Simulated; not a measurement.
# Pulling apart: 1-atom Rh bridge, between Rh (111) faces with pyramids, part 7 of 7

Aim: conductance and force as the electrodes are drawn apart.

DFT PBE, plane waves, PAW; relaxation of a junction, electrodes held but for their tips (the session's first sound run).

So far, conductance of the junction (G₀): step 3 (transmission, displacement 0 Å) 1.86; step 9 (displacement 0.9 Å) 0.458; step 11 (displacement 1.2 Å) 0.287; step 13 (displacement 1.5 Å) 0.175; step 15 (displacement 1.9 Å) 0.0852.

### Step 18. The open system, displacement 2.4 Å

This step: DFT PBE, plane waves, PAW; transmission of a junction between electrodes.

The transmission is computed for this geometry in the same way.

input.yaml reads:

```yaml
crystal:
  lattice:
    - [8.1246569158, 0.0, 0.0]
    - [4.0623284579, 7.0361592861, 0.0]
    - [0.0, 0.0, 26.8664827141]
  atoms:
    - { symbol: Rh, position: [0.722222222, 0.722222222, 0.0] }
    - { symbol: Rh, position: [0.722222222, 0.055555556, 0.0] }
    - { symbol: Rh, position: [0.722222222, 0.388888889, 0.0] }
    - { symbol: Rh, position: [0.055555556, 0.722222222, 0.0] }
    - { symbol: Rh, position: [0.055555556, 0.055555556, 0.0] }
    - { symbol: Rh, position: [0.055555556, 0.388888889, 0.0] }
    - { symbol: Rh, position: [0.388888889, 0.722222222, 0.0] }
    - { symbol: Rh, position: [0.388888889, 0.055555556, 0.0] }
    - { symbol: Rh, position: [0.388888889, 0.388888889, 0.0] }
    - { symbol: Rh, position: [0.833333333, 0.833333333, 0.082305211] }
    - { symbol: Rh, position: [0.833333333, 0.166666667, 0.082305211] }
    - { symbol: Rh, position: [0.833333333, 0.5, 0.082305211] }
    - { symbol: Rh, position: [0.166666667, 0.833333333, 0.082305211] }
    - { symbol: Rh, position: [0.166666667, 0.166666667, 0.082305211] }
    - { symbol: Rh, position: [0.166666667, 0.5, 0.082305211] }
    - { symbol: Rh, position: [0.5, 0.833333333, 0.082305211] }
    - { symbol: Rh, position: [0.5, 0.166666667, 0.082305211] }
    - { symbol: Rh, position: [0.5, 0.5, 0.082305211] }
    - { symbol: Rh, position: [0.944444444, 0.944444444, 0.164610422] }
    - { symbol: Rh, position: [0.944444444, 0.277777778, 0.164610422] }
    - { symbol: Rh, position: [0.944444445, 0.611111111, 0.164610422] }
    - { symbol: Rh, position: [0.277777778, 0.944444444, 0.164610422] }
    - { symbol: Rh, position: [0.277777778, 0.277777778, 0.164610422] }
    - { symbol: Rh, position: [0.277777778, 0.611111111, 0.164610422] }
    - { symbol: Rh, position: [0.611111111, 0.944444444, 0.164610422] }
    - { symbol: Rh, position: [0.611111111, 0.277777778, 0.164610422] }
    - { symbol: Rh, position: [0.611111111, 0.611111111, 0.164610422] }
    - { symbol: Rh, position: [0.3946086589, 0.3946080614, 0.2420322137] }
    - { symbol: Rh, position: [0.7107847853, 0.3946079417, 0.2420319902] }
    - { symbol: Rh, position: [0.3946085999, 0.710784073, 0.2420320982] }
    - { symbol: Rh, position: [0.5000002171, 0.5000000317, 0.3175063866] }
    - { symbol: Rh, position: [0.5000355925, 0.5000017646, 0.4002919639] }
    - { symbol: Rh, position: [0.5000002977, 0.5000000013, 0.6010144032] }
    - { symbol: Rh, position: [0.6056355531, 0.6056356171, 0.676064675] }
    - { symbol: Rh, position: [0.2887287897, 0.6056355867, 0.6760646576] }
    - { symbol: Rh, position: [0.6056355175, 0.2887288297, 0.6760646678] }
    - { symbol: Rh, position: [0.388888889, 0.388888889, 0.753084367] }
    - { symbol: Rh, position: [0.388888889, 0.722222222, 0.753084367] }
    - { symbol: Rh, position: [0.388888889, 0.055555556, 0.753084367] }
    - { symbol: Rh, position: [0.722222222, 0.388888889, 0.753084367] }
    - { symbol: Rh, position: [0.722222222, 0.722222222, 0.753084367] }
    - { symbol: Rh, position: [0.722222222, 0.055555556, 0.753084367] }
    - { symbol: Rh, position: [0.055555556, 0.388888889, 0.753084367] }
    - { symbol: Rh, position: [0.055555556, 0.722222222, 0.753084367] }
    - { symbol: Rh, position: [0.055555556, 0.055555556, 0.753084367] }
    - { symbol: Rh, position: [0.5, 0.5, 0.835389579] }
    - { symbol: Rh, position: [0.5, 0.833333333, 0.835389579] }
    - { symbol: Rh, position: [0.5, 0.166666667, 0.835389579] }
    - { symbol: Rh, position: [0.833333333, 0.5, 0.835389579] }
    - { symbol: Rh, position: [0.833333333, 0.833333333, 0.835389579] }
    - { symbol: Rh, position: [0.833333333, 0.166666667, 0.835389579] }
    - { symbol: Rh, position: [0.166666667, 0.5, 0.835389579] }
    - { symbol: Rh, position: [0.166666667, 0.833333333, 0.835389579] }
    - { symbol: Rh, position: [0.166666667, 0.166666667, 0.835389579] }
    - { symbol: Rh, position: [0.611111111, 0.611111111, 0.917694789] }
    - { symbol: Rh, position: [0.611111111, 0.944444444, 0.917694789] }
    - { symbol: Rh, position: [0.611111111, 0.277777778, 0.917694789] }
    - { symbol: Rh, position: [0.944444445, 0.611111111, 0.917694789] }
    - { symbol: Rh, position: [0.944444444, 0.944444444, 0.917694789] }
    - { symbol: Rh, position: [0.944444444, 0.277777778, 0.917694789] }
    - { symbol: Rh, position: [0.277777778, 0.611111111, 0.917694789] }
    - { symbol: Rh, position: [0.277777778, 0.944444444, 0.917694789] }
    - { symbol: Rh, position: [0.277777778, 0.277777778, 0.917694789] }
kpoints:
  mp_grid: { grid: [4, 4, 1] }
scf:
  occupations: { method: fermi_dirac, width: 0.1 }
hamiltonian:
  xc: pbe
output:
  transmission:
    leads: [[54, 0]]
    e_range: [-0.42, 0.42]
    de: 0.035
    kmesh: [4, 4]
  write_potential: true
  write_density: true
  volumetric_format: npy
```

Launch:

```
> dft run input.yaml --threads 16 --pin off --max-ram 61440MiB --backend cuda --events-out ev --progress --plain --runs-dir out --max-vram 78GiB
```

Numbers of over 12 decimals in the logs are rounded to 6 here.

The program printed:

```text
Warning: at least one further symmetry operation maps every atom of the structure, as the run holds it, onto an atom to within 3.85e-5 (fractional), and is not used: no operation is sought that the atoms, as the run holds them, miss by more than 2.00e-5, twice crystal.symmetry.tolerance (1.0e-5). The run uses 1 unitary operations. The run imposes no operation that its atoms and lattice do not hold. Figures that only  [...]
[...]
Crystal: 63 atoms, lattice volume = 1535.860 Å³
[...]
transmission: 196 of 480 steps passed
[...]
SCF converged after 13 iterations
[...]
--- Transmission ---
  basis      : 499 plane waves across, 48 finite elements along
  points     : 10, standing for a mesh of 4 x 4
  on the GPU : 10 of these points
[...]
filled         : 22.6 meV under the level at which it is neutral
    channels       : 1.462500e1 a spin
[...]
junction   : crystal 0 to crystal 0, -0.41 to 24.25 Å
    transmission   : 2.991674e-2 a spin
[...]
resistance     : 2.2324e-1 Ω µm² beyond half of each lead's own
```

Elapsed: 4.5 min, on 1 × NVIDIA GB200 with 16 threads of Arm Neoverse V2, shared host; peak memory 6.5 GiB.

The transmission, one spin by energy, zero at the Fermi level:

energy (eV), transmission, one spin and a bar from the least value:
```
   -0.420      0.025 #
   -0.385      0.026 #
   -0.350      0.026 #
   -0.315      0.026 #
   -0.245      0.027 #
   -0.210      0.028 ##
   -0.175      0.027 #
   -0.140      0.022 
   -0.105      0.023 
   -0.070      0.026 #
   -0.035      0.026 #
    0.000      0.030 ##
    0.035      0.035 ####
    0.070      0.050 ########
    0.105      0.082 ##################
    0.140      0.100 #######################
    0.175      0.121 #############################
    0.210      0.112 ##########################
    0.245      0.123 ##############################
    0.315      0.096 ######################
    0.350      0.102 ########################
    0.385      0.091 ####################
    0.420      0.085 ###################
```

The conductance is 0.0330 G₀. The conductance is 0.39 times that of the last run that gave one. The lead's Hamiltonian steps by 28.3 meV, which the program calls too much for a lead. The largest term of the program's error estimate is 166 %, from the steps of its leads' Hamiltonians or their offsets.

### Step 19. Side by side

Times are for 1 × NVIDIA GB200 with 16 threads of Arm Neoverse V2, shared host. The series side by side:

```
no.  displacement (Å)  conductance at 300 K (G₀)     time  memory (GiB)
  1                 0                      1.858  4.4 min           6.3
  2               0.3                      1.560  4.1 min           6.3
  3               0.6                     0.7098  4.4 min           6.4
  4               0.9                     0.4580  4.4 min           6.4
  5               1.2                     0.2867  4.5 min           6.4
  6               1.5                     0.1746  4.5 min           6.4
  7               1.9                    0.08517  4.7 min           6.4
  8               2.4                    0.03298  4.5 min           6.5
```

The runs together. Transmission against energy, zero at the Fermi level:

```csv
energy (eV),0,0.3,0.9,1.2,1.9,2.4
-0.420,2.25,2.02,0.567,0.316,0.0743,0.0255
-0.350,2.27,1.92,0.576,0.321,0.0751,0.0256
-0.315,2.61,2.13,0.593,0.323,0.0750,0.0256
-0.280,2.92,2.73,0.557,0.314,0.0754,0.0262
-0.245,2.52,2.80,0.521,0.305,0.0758,0.0265
-0.175,1.87,1.77,0.476,0.290,0.0762,0.0274
-0.105,1.67,1.52,0.425,0.253,0.0645,0.0231
-0.070,1.81,1.65,0.458,0.274,0.0713,0.0259
0.000,1.88,1.56,0.447,0.275,0.0782,0.0299
0.070,2.01,1.61,0.531,0.363,0.122,0.0501
0.105,2.29,2.10,0.652,0.489,0.191,0.0819
0.175,2.37,2.47,0.867,0.682,0.279,0.121
0.245,2.54,2.59,0.994,0.753,0.291,0.123
0.315,2.63,2.60,0.988,0.679,0.234,0.0961
0.350,2.61,2.56,1.02,0.702,0.245,0.102
0.420,2.19,2.24,1.02,0.652,0.210,0.0854
```

### Step 20. Results

```
conductance at 0 Å                                              : 1.86 G₀
conductance at 0.3 Å                                            : 1.56 G₀
conductance at 0.6 Å                                            : 0.710 G₀
conductance at 0.9 Å                                            : 0.458 G₀
conductance at 1.2 Å                                            : 0.287 G₀
conductance at 1.5 Å                                            : 0.175 G₀
conductance at 1.9 Å                                            : 0.0852 G₀
conductance at 2.4 Å                                            : 0.0330 G₀
largest mean force between two steps, from the relaxed energies : 2.57 nN
```

In words: Along the trace the conductance goes from 1.86 G₀ to 0.0330 G₀. The mean force, from the relaxations' energies at zero smearing, peaks at 2.57 nN between 0 and 0.3 Å and falls to 0.06 nN by the last step, so the contact gives way after its peak and the current then tunnels. From the first step to the last, the distance that grows most is that between a tip atom and the bridge, from 2.42 to 5.39 Å. The largest force falls in the first interval, so the trace may begin past the contact's plateau. Only 9 atoms are free. On the relaxations' thin mesh such forces are good to some tenths of a nN. Each step is relaxed from the one before without thermal motion; a real trace also samples thermal rearrangements. Transport is coherent and elastic here: the atoms are frozen, so scattering by vibrations plays no part. The free region is short: held atoms still bear up to 0.9 eV/Å after a relaxation. In 8 runs the program finds the step of the lead's Hamiltonian too large, so longer leads may change the transmission. One term of the program's error estimate for a conductance, of a junction or of the perfect wire, exceeds 1000 % in this session. A junction with open d shells ran without spin, and none was tried there; atoms at the junction may want a moment. A cell with an odd number of electrons ran without spin; a level of the scatterer near the Fermi level could split if spin were allowed.

[Logs are printed without paths, hosts, clocks, repeated set-up lines and the standing remarks that a program may print on its own settings, such as how far it seeks lower states.]

[Hosts, paths, dates, database ids (printed as entryN), source tags and the programs' standing remarks are cut or masked in the printed files.]
